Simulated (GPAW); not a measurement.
**BiB (honeycomb monolayer): G0W0 with GPAW, start to end**

Wanted: ground state, empty states, screening and self-energy for BiB (honeycomb monolayer).

Calculated with GPAW 26.7.0; PBE and many-body steps on it, plane waves.

**1. The starting structure**

The cell holds 2 atoms: 1 B and 1 Bi. Cell: a = 3.778 Å, b = 3.778 Å, c = 11.400 Å, α = 90.0°, β = 90.0°, γ = 120.0°. Vacuum lies along c.

As a file:

```
B Bi
1.0
     3.77794    0.00000    0.00000
    -1.88897    3.27179    0.00000
     0.00000    0.00000   11.40000
B Bi
1 1
Direct
  0.33333 0.66667 0.48246
  0.66667 0.33333 0.51754
```

The start is a generated structure, not a measured one. Spin-orbit coupling is left out unless a step names it.

**2. Relaxation**

This step: GPAW 26.7.0; DFT, PBE, plane waves, PAW.

A relaxation at this level of theory: leftover forces would pass straight into the levels.

Input file run.py:

```python
import json
import numpy as np
from gpaw.mpi import world
from ase import Atoms
from ase.constraints import FixSymmetry
from ase.filters import FrechetCellFilter
from ase.optimize import BFGS
from gpaw import GPAW, PW, FermiDirac

atoms = Atoms(['B', 'Bi'],
    cell=[[3.7779394873, 0.0000000000, 0.0000000000],
      [-1.8889697437, 3.2717915700, 0.0000000000],
      [0.0000000000, 0.0000000000, 11.4000000000]],
    scaled_positions=[[0.3333333333, 0.6666666667, 0.4824561404],
      [0.6666666667, 0.3333333333, 0.5175438596]],
    pbc=(True, True, False))
atoms.set_constraint(FixSymmetry(atoms))
atoms.calc = GPAW(mode=PW(700),
    xc='PBE',
    kpts={'size': (9, 9, 1), 'gamma': True},
    occupations=FermiDirac(0.02),
    convergence={'density': 1e-5},
    txt='relax.txt')
steps = []
opt = BFGS(FrechetCellFilter(atoms, mask=[1, 1, 0, 0, 0, 1]), logfile='bfgs.log')
opt.attach(lambda: steps.append([atoms.get_potential_energy(), atoms.cell[:], atoms.positions.copy(), atoms.get_forces()]))
converged = opt.run(fmax=0.03, steps=50)
res = {'converged': bool(converged), 'steps': steps, 'cell': atoms.cell[:], 'frac': atoms.get_scaled_positions()}

if world.rank == 0:
    with open('result.json', 'w') as f:
        json.dump(res, f, default=lambda x: x.tolist())
```

Command:

```
mpirun -n 4 gpaw python run.py
```

Output:

```text
Step     Time          Energy          fmax
BFGS:    0        -8.916310        1.022535
BFGS:    1        -8.942636        0.698825
BFGS:    2        -8.968820        0.105521
[...]
BFGS:    7        -8.972115        0.033973
BFGS:    8        -8.972132        0.001574
```

Run time: 50 s. Hardware: 4 MPI ranks of Arm Neoverse V1, shared host; peak memory 1.1 GiB; 3.3 min of CPU time.

The steps of the relaxation:

```csv
step,energy less that of the first step (eV),largest force (eV/Å)
1,0.0000,0.1802
2,-0.0263,0.1542
3,-0.0525,0.1055
4,-0.0531,0.0966
5,-0.0537,0.0834
6,-0.0547,0.0505
7,-0.0555,0.0097
8,-0.0558,0.0040
9,-0.0558,0.0012
```

The atoms that moved most (Å):

```csv
atom,dx,dy,dz,length
B1,0.000,0.000,-0.039,0.039
Bi2,0.000,0.000,0.039,0.039
```

Final coordinates:

```
B Bi
1.0
     3.87011    0.00000    0.00000
    -1.93505    3.35161    0.00000
     0.00000    0.00000   11.40000
B Bi
1 1
Direct
  0.33333 0.66667 0.47906
  0.66667 0.33333 0.52093
```

**3. Ground state**

The ground-state density comes first.

Input file run.py:

```python
import json
import numpy as np
from gpaw.mpi import world
from ase import Atoms
from gpaw import GPAW, PW, FermiDirac

atoms = Atoms(['B', 'Bi'],
    cell=[[3.8701053022, 0.0000000000, 0.0000000000],
      [-1.9350526511, 3.3516095070, 0.0000000000],
      [0.0000000000, 0.0000000000, 11.4000000000]],
    scaled_positions=[[0.3333333333, 0.6666666667, 0.4790571105],
      [0.6666666667, 0.3333333333, 0.5209295990]],
    pbc=(True, True, False))
calc = GPAW(mode=PW(600),
    xc='PBE',
    kpts={'size': (9, 9, 1), 'gamma': True},
    occupations=FermiDirac(0.001),
    nbands=-7,
    convergence={'density': 1e-6, 'bands': -3},
    maxiter=100,
    txt='gs.txt')
atoms.calc = calc
res = {'energy': atoms.get_potential_energy()}
kpts = calc.get_ibz_k_points()
res['kpts'] = kpts
res['eigenvalues'] = [calc.get_eigenvalues(kpt=k) for k in range(len(kpts))]
res['n_electrons'] = calc.get_number_of_electrons()
calc.write('gs.gpw')

if world.rank == 0:
    with open('result.json', 'w') as f:
        json.dump(res, f, default=lambda x: x.tolist())
```

Command:

```
mpirun -n 4 gpaw python run.py
```

Output:

```text
__  _  _
 | _ |_)|_||  |
 |__||  | ||/\| - 26.7.0

Input parameters:
  mode=PW(ecut=600.0),
  convergence={'density': 1e-06, 'bands': -3},
  kpts=MonkhorstPack(size=(9, 9, 1), gamma=True),
  maxiter=100,
  nbands=-7,
  occupations=Occupations(name='fermi-dirac', width=0.001, fixmagmom=False),
  xc=XC(name='PBE')
  [... matrices ...]
Diagonalizing LCAO Hamiltonian
Converting LCAO to pw mode

        B   Bi

Atoms  # Å, Bohr magnetons
|   | symbol |         x |        y |        z |    initial magnetic moments |
| 0 |      B | -0.000000 | 2.234406 | 5.461251 | ( 0.0000,  0.0000,  0.0000) |
| 1 |     Bi |  1.935053 | 1.117203 | 5.938597 | ( 0.0000,  0.0000,  0.0000) |

Unit cell  # Å
| periodic |         x |        y |         z |   lengths |     angles |
|      yes |  3.870105 | 0.000000 |  0.000000 |  3.870105 |  90.000000 |
|      yes | -1.935053 | 3.351610 |  0.000000 |  3.870105 |  90.000000 |
|       no |  0.000000 | 0.000000 | 11.400000 | 11.400000 | 120.000000 |

Number of symmetries: 6
Symmetry operations  # r_c * U_cc + t_c -> r_c
|   | kind |            matrix            |
| 0 |  σ   |  1, 1, 0,  0,-1, 0,  0, 0, 1 |
| 1 |  E   |  1, 0, 0,  0, 1, 0,  0, 0, 1 |
| 2 |  C3  |  0, 1, 0, -1,-1, 0,  0, 0, 1 |
| 3 |  σ   |  0,-1, 0, -1, 0, 0,  0, 0, 1 |
| 4 |  σ   | -1, 0, 0,  1, 1, 0,  0, 0, 1 |
| 5 |  C3  | -1,-1, 0,  1, 0, 0,  0, 0, 1 |

BZ-sampling:
  Number of BZ points: 81
  Number of IBZ points: 12

  Monkhorst-Pack size: [9, 9, 1]
  Monkhorst-Pack shift: [0, 0, 0]

K-points  # in reciprocal-cell coordinates
|     |                                coordinates |     weight |
|   0 | (  0.00000000,   0.00000000,   0.00000000) | 0.01234568 |
|   1 | (  0.11111111,   0.00000000,   0.00000000) | 0.07407407 |
|   2 | (  0.22222222,  -0.11111111,   0.00000000) | 0.07407407 |
|   3 | (  0.22222222,   0.00000000,   0.00000000) | 0.07407407 |
|   4 | (  0.33333333,  -0.11111111,   0.00000000) | 0.14814815 |
|   5 | (  0.33333333,   0.00000000,   0.00000000) | 0.07407407 |
|   6 | (  0.33333333,   0.33333333,   0.00000000) | 0.02469136 |
|   7 | (  0.44444444,  -0.22222222,   0.00000000) | 0.07407407 |
|   8 | (  0.44444444,  -0.11111111,   0.00000000) | 0.14814815 |
|   9 | (  0.44444444,   0.00000000,   0.00000000) | 0.07407407 |
| ... |                                            |            |
|  11 | (  0.44444444,   0.44444444,   0.00000000) | 0.07407407 |

Plane wave coefficients: 4962
Cutoff: 600.0 eV

Spin-components: 1 (collinear spins)
Bands:           16
Projectors:      11
Spin-degeneracy: 2
Datatype:        complex128

  Storage: CPU
  Wave functions: 15_234_048 bytes (3_808_512 per core)
  Projectors: 20_946_816 bytes (5_236_704 per core)
  [... matrices ...]
Parallelization:
  kpt:    4
  domain: 1
  band:   1

Density:
  Valence electrons: 18.0
  Components: 1
  Grid points: [24 24 70]
  Charge: 0.0  # |e|

Potential:
  Grid points: [24 24 70]

species:
  B:
    name:    Boron
    Z:       5.0
    valence: 3
    core:    2
    charge:  0.0  # [|e|]
    compensation charges:
      type: gauss
      rc: 0.20  # [Å]
      lmax: 2
    cutoffs:
      filter: 1.14  # [Å]
      core: 1.38  # [Å]
    projectors
    | kind |    occ | energy [eV] | rcut [Å] |
    |   2s |  2.000 |      -9.443 |    0.635 |
    |   2p |  1.000 |      -3.606 |    0.635 |
    |    s |        |      17.768 |    0.635 |
    |    p |        |      23.605 |    0.635 |
    |    d |        |       0.000 |    0.635 |

    Using partial waves for B as LCAO basis

  Bi:
    name:    Bismuth
    Z:       83.0
    valence: 15
    core:    68
    charge:  0.0  # [|e|]
    compensation charges:
      type: gauss
      rc: 0.38  # [Å]
      lmax: 2
    cutoffs:
      filter: 2.23  # [Å]
      core: 2.33  # [Å]
    projectors
    | kind |    occ | energy [eV] | rcut [Å] |
    |   6s |  2.000 |     -14.385 |    1.286 |
    |   6p |  3.000 |      -4.580 |    1.275 |
    |   5d | 10.000 |     -27.119 |    1.349 |
    |    s |        |      12.827 |    1.286 |
    |    p |        |      22.631 |    1.275 |
    |    d |        |       0.093 |    1.349 |

    Using partial waves for Bi as LCAO basis

Reference energy: -585517.872520  # eV

eigensolver:
  PPCG
  Converge bands: -3
  niter=2

density mixing:
  MSR1-Mixer
  Pratt-step length: 0.05
  Maximum mixing coefficient: 0.75
  Old densities: 10
  SVD Regularization: 0.005
  Good broyden scale: 1.0
  Trust region scale: 1.0
  Backstep threshold: 4.0
  History deletion threshold: 6.0
  Fourier metric: weight=20.0, sigma=0.015

occupation numbers:
  Fermi-Dirac:
    width: 0.0010  # eV

poisson solver:
  ecut: 4800.0  # eV

xc functional:
  name: PBE with 2 nearest neighbor stencil

Initialization done in: 0.974 s

convergence criteria:
- Maximum integral of absolute [dens]ity change: 1e-06 electrons / valence electron
- Maximum [total energy] change in last 3 cyles: 0.0005 eV / valence electron
- Maximum integral of absolute [eigenst]ate change: 4e-08 eV^2 / valence electron
maximum number of iterations: 100

SCF iterations
|iter     |     time |      energy | eigst |  dens |
|iter:   1|  |   -9.519244 | +0.67 |       |
|iter:   2|  |   -9.348890 | -0.30 | -1.03 |
|iter:   3|  |   -8.963991 | -0.98 | -1.10 |
|iter:   4|  |   -8.963808 | -2.22 | -1.60 |
|iter:   5|  |   -8.966016c| -2.68 | -1.95 |
|iter:   6|  |   -8.966370c| -3.56 | -2.45 |
|iter:   7|  |   -8.966633c| -4.16 | -2.97 |
|iter:   8|  |   -8.966655c| -5.04 | -3.63 |
|iter:   9|  |   -8.966657c| -6.19 | -4.33 |
|iter:  10|  |   -8.966657c| -6.82 | -4.72 |
|iter:  11|  |   -8.966657c| -7.44c| -5.19 |
|iter:  12|  |   -8.966657c| -8.00c| -5.74 |
|iter:  13|  |   -8.966657c| -8.27c| -6.20c|

Converged in 13 steps
SCF loop duration: 6.128 s (0.471 s/step)
Energy contributions relative to reference atoms: (reference = -585517.872520)
  [... matrices ...]
Energy contributions:
  Kinetic:          18.543250
  Coulomb:         -16.443883
  Zero:             -1.526422
  External:          0.000000
  Xc:               -9.539602
  Entropy:          -0.000000
  Spinorbit:         0.000000
  ----------------------------
  Free energy:      -8.966657
  Extrapolated:     -8.966657

dipole moment: (2.426272, -1.400808, 0.055122)  # |e|*Ang

Fermi level: -1.414
Eigenvalues  # (at kpt = [0.000, 0.000, 0.000])
| band index |      eig [eV] | occ [0-2] |
|          0 |       -24.091 |     2.000 |
|          1 |       -24.090 |     2.000 |
|          2 |       -24.090 |     2.000 |
|          3 |       -24.000 |     2.000 |
|          4 |       -24.000 |     2.000 |
|          5 |       -13.915 |     2.000 |
|          6 |        -4.619 |     2.000 |
|          7 |        -1.921 |     2.000 |
|          8 |        -1.920 |     2.000 |
|          9 |        -0.525 |     0.000 |
|         10 |         1.294 |     0.000 |
|         11 |         3.228 |     0.000 |
|         12 |         3.228 |     0.000 |
|         13 |         3.253 |     0.000 |
|         14 |         3.718 |     0.000 |
|         15 |         5.286 |     0.000 |

Gap: 0.489 eV
Transition (v -> c):
  (s=0, k=6, n=8, [0.33, 0.33, 0.00]) -> (s=0, k=6, n=9, [0.33, 0.33, 0.00])
No difference between direct/indirect transitions
vacuum-level: 3.155  # V
# Writing to gs.gpw (mode='')
  [... matrices ...]
```

Wall time 9 s (4 MPI ranks); peak memory 0.82 GiB; 36 s of CPU time.

This step gave:

```
total energy               : -8.967 eV
gap                        : 0.4888 eV
k of the valence top       : 0.3333, 0.3333, 0
k of the conduction bottom : 0.3333, 0.3333, 0
least direct gap           : 0.4888 eV
```

The gap is direct, at (0.333, 0.333, 0.000).

**4. Bands along the symmetry lines**

Levels along a band path, at the cheap level, show where the edges lie and whether the meshes to come will hold them.

Input file run.py:

```python
import json
import numpy as np
from gpaw.mpi import world
from gpaw import GPAW

path = [[0.000000, 0.000000, 0.000000],
    [0.062500, 0.000000, 0.000000],
    [0.125000, 0.000000, 0.000000],
    [0.187500, 0.000000, 0.000000],
    [0.250000, 0.000000, 0.000000],
    [0.312500, 0.000000, 0.000000],
    [0.375000, 0.000000, 0.000000],
    [0.437500, 0.000000, 0.000000],
    [0.500000, 0.000000, 0.000000],
    [0.479167, 0.041667, 0.000000],
    [0.458333, 0.083333, 0.000000],
    [0.437500, 0.125000, 0.000000],
    [0.416667, 0.166667, 0.000000],
    [0.395833, 0.208333, 0.000000],
    [0.375000, 0.250000, 0.000000],
    [0.354167, 0.291667, 0.000000],
    [0.333333, 0.333333, 0.000000],
    [0.291667, 0.291667, 0.000000],
    [0.250000, 0.250000, 0.000000],
    [0.208333, 0.208333, 0.000000],
    [0.166667, 0.166667, 0.000000],
    [0.125000, 0.125000, 0.000000],
    [0.083333, 0.083333, 0.000000],
    [0.041667, 0.041667, 0.000000],
    [0.000000, 0.000000, 0.000000]]
calc = GPAW('gs.gpw').fixed_density(kpts=path,
    symmetry='off',
    nbands=19,
    convergence={'bands': 15},
    txt='bands.txt')
res = {}
kpts = calc.get_ibz_k_points()
res['kpts'] = kpts
res['eigenvalues'] = [calc.get_eigenvalues(kpt=k) for k in range(len(kpts))]
res['n_electrons'] = calc.get_number_of_electrons()

if world.rank == 0:
    with open('result.json', 'w') as f:
        json.dump(res, f, default=lambda x: x.tolist())
```

Command:

```
mpirun -n 4 gpaw python run.py
```

Output:

```text
Diagonalizing LCAO Hamiltonian
Converting LCAO to pw mode
convergence criteria:
- Maximum integral of absolute [eigenst]ate change: 4e-08 eV^2 / valence electron
maximum number of iterations: 100

SCF iterations
|iter     |     time |      energy | eigst |  dens |
|iter:   1|  |             | +1.56 |       |
|iter:   2|  |             | +0.40 |       |
|iter:   3|  |             | -0.85 |       |
[...]
|iter:   7|  |             | -5.93 |       |
|iter:   8|  |             | -7.07 |       |
|iter:   9|  |             | -8.00c|       |
SCF steps: 9
  __  _  _
 | _ |_)|_||  |
 |__||  | ||/\| - 26.7.0

Input parameters:
  mode=PW(ecut=600.0),
  convergence={'bands': 15},
  gpts=array([24, 24, 70]),
  kpts=KPoints(kpts=array([[0.      , 0.      , 0.      ],
         [0.0625  , 0.      , 0.      ],
         [0.125   , 0.      , 0.      ],
         [0.1875  , 0.      , 0.      ],
[...]
[0.479167, 0.041667, 0.      ],
         [0.458333, 0.083333, 0.      ],
[...]
[0.416667, 0.166667, 0.      ],
[...]
[0.25    , 0.25    , 0.      ],
[...]
[0.125   , 0.125   , 0.      ],
         [0.083333, 0.083333, 0.      ],
         [0.041667, 0.041667, 0.      ],
         [0.      , 0.      , 0.      ]])),
  maxiter=100,
  nbands=19,
  occupations=Occupations(name='fermi-dirac', width=0.001, fixmagmom=False),
  parallel={},
  symmetry=Symmetry(point_group=False, time_reversal=False),
  xc=XC(name='PBE')
  [... matrices ...]
timing:  # [seconds]
  Total: 0.026  # ━━━━━━━━━━━━━━━━━━━━━━━━━━━━━━━━━━━━━━━━━━━━━━━━━━━━━━━━━━━
```

It took 12 s on 4 MPI ranks; peak memory 0.88 GiB.

Numbers from this step:

* gap: 0.4888 eV
* k of the valence top: 0.3333, 0.3333, 0
* k of the conduction bottom: 0.3333, 0.3333, 0
* least direct gap: 0.4888 eV

The gap is 0.489 eV, as in the run before at this level.

The electronic bands at the labelled points (eV, zero at the top of the highest filled band):

```csv
point,band 6,band 7,band 8,band 9,band 10,band 11,band 12,band 13
Γ,-12.47,-3.18,-0.48,-0.48,0.92,2.74,4.67,4.67
halfway,-11.80,-4.44,-2.24,-1.59,2.09,2.87,4.54,5.59
M,-10.67,-6.99,-2.36,-0.93,1.08,2.00,5.87,6.44
halfway,-10.53,-6.92,-3.48,-0.59,0.95,3.49,5.66,6.61
K,-10.34,-6.90,-4.29,0.00,0.49,5.00,5.07,6.86
halfway,-11.59,-4.86,-2.35,-2.00,2.39,3.55,4.37,5.23
Γ,-12.47,-3.18,-0.48,-0.48,0.92,2.74,4.67,4.67
```

The electronic bands as a text plot (rows in eV, shown from -8.0 to 4.7 only):

```
    4.4 |++++++++++++                 +       +++   +++++++++++++
    3.9 |                           ++           +++
    3.4 |                          +                ++++++
    2.8 |++++++++++++++          ++                       +++++++
    2.3 |      ++++++  +++++  +++                   +++++++++
    1.8 |    ++      +++++  ++                   +++
    1.3 | +++             +++++++++           +++            +++
    0.7 |+                         +++++++++++                  +
    0.2 |                                **
   -0.3 |****                      ******  ***                  *
   -0.9 | *****           *********           ***         ******
   -1.4 |      ******  ***                       ***         ***
   -1.9 |    **      *****                          ******
   -2.4 |      ******     ******                    *********
   -3.0 |******                 ***              ***      *******
   -3.5 |      ***                 *          ***
   -4.0 |                           **********         ***
   -4.6 |         ***
   -5.1 |                                           ***
   -5.6 |            **                          ***
   -6.1 |              ***
   -6.7 |                 **       **************
   -7.2 |                   *******
   -7.7 |
         Γ                   M           K                      Γ
```

**5. Empty states on the mesh, 6×6×1 mesh, 250 bands**

The sums over transitions need many empty states on a uniform mesh; this step solves for them.

Input file run.py:

```python
import json
import numpy as np
from gpaw.mpi import world
from gpaw import GPAW

calc = GPAW('gs.gpw').fixed_density(kpts={'size': (6, 6, 1), 'gamma': True},
    nbands=291,
    convergence={'bands': 250},
    txt='nscf.txt')
calc.write('full.gpw', mode='all')
res = {}
kpts = calc.get_ibz_k_points()
res['kpts'] = kpts
res['eigenvalues'] = [calc.get_eigenvalues(kpt=k) for k in range(len(kpts))]
res['n_electrons'] = calc.get_number_of_electrons()

if world.rank == 0:
    with open('result.json', 'w') as f:
        json.dump(res, f, default=lambda x: x.tolist())
```

Command:

```
mpirun -n 4 gpaw python run.py
```

Output:

```text
Diagonalizing LCAO Hamiltonian
Converting LCAO to pw mode
convergence criteria:
- Maximum integral of absolute [eigenst]ate change: 4e-08 eV^2 / valence electron
maximum number of iterations: 100

SCF iterations
|iter     |     time |      energy | eigst |  dens |
|iter:   1|  |             | +4.78 |       |
|iter:   2|  |             | +3.59 |       |
|iter:   3|  |             | +2.51 |       |
[...]
|iter:  15|  |             | -7.07 |       |
|iter:  16|  |             | -7.34 |       |
|iter:  17|  |             | -7.65c|       |
SCF steps: 17
  __  _  _
 | _ |_)|_||  |
 |__||  | ||/\| - 26.7.0

Input parameters:
  mode=PW(ecut=600.0),
  convergence={'bands': 250},
  gpts=array([24, 24, 70]),
  kpts=MonkhorstPack(size=(6, 6, 1), gamma=True),
  maxiter=100,
  nbands=291,
  occupations=Occupations(name='fermi-dirac', width=0.001, fixmagmom=False),
  parallel={},
  xc=XC(name='PBE')
# Writing to full.gpw (mode='all')
  [... matrices ...]

timing:  # [seconds]
  Total: 0.080  # ━━━━━━━━━━━━━━━━━━━━━━━━━━━━━━━━━━━━━━━━━━━━━━━━━━━━━━━━━━━
```

Wall time 2.4 min (4 MPI ranks); peak memory 1.3 GiB; 9.7 min of CPU time.

Numbers from this step:

```
gap                                                           : 0.4888 eV
k of the valence top                                          : 0.3333, 0.3333, 0
k of the conduction bottom                                    : 0.3333, 0.3333, 0
least direct gap                                              : 0.4888 eV
k points computed                                             : 7
lowest point of the top converged band, above the valence top : 78.9878 eV
```

On this mesh the gap is 0.489 eV.

(Part 1 of 2 ends here.)

[Paths, hosts, dates, memory and timing lines, banners, echoed tables and standing remarks are left out of the program output.]

[Logs are printed without paths, hosts, clocks, repeated set-up lines and the standing remarks that a program may print on its own settings, such as how far it seeks lower states.]

[Runs of the session that timed out or met a known fault of the program may be left out.]

[Hosts, paths, dates, database ids (printed as entryN), source tags and the programs' standing remarks are cut or masked in the printed files.]
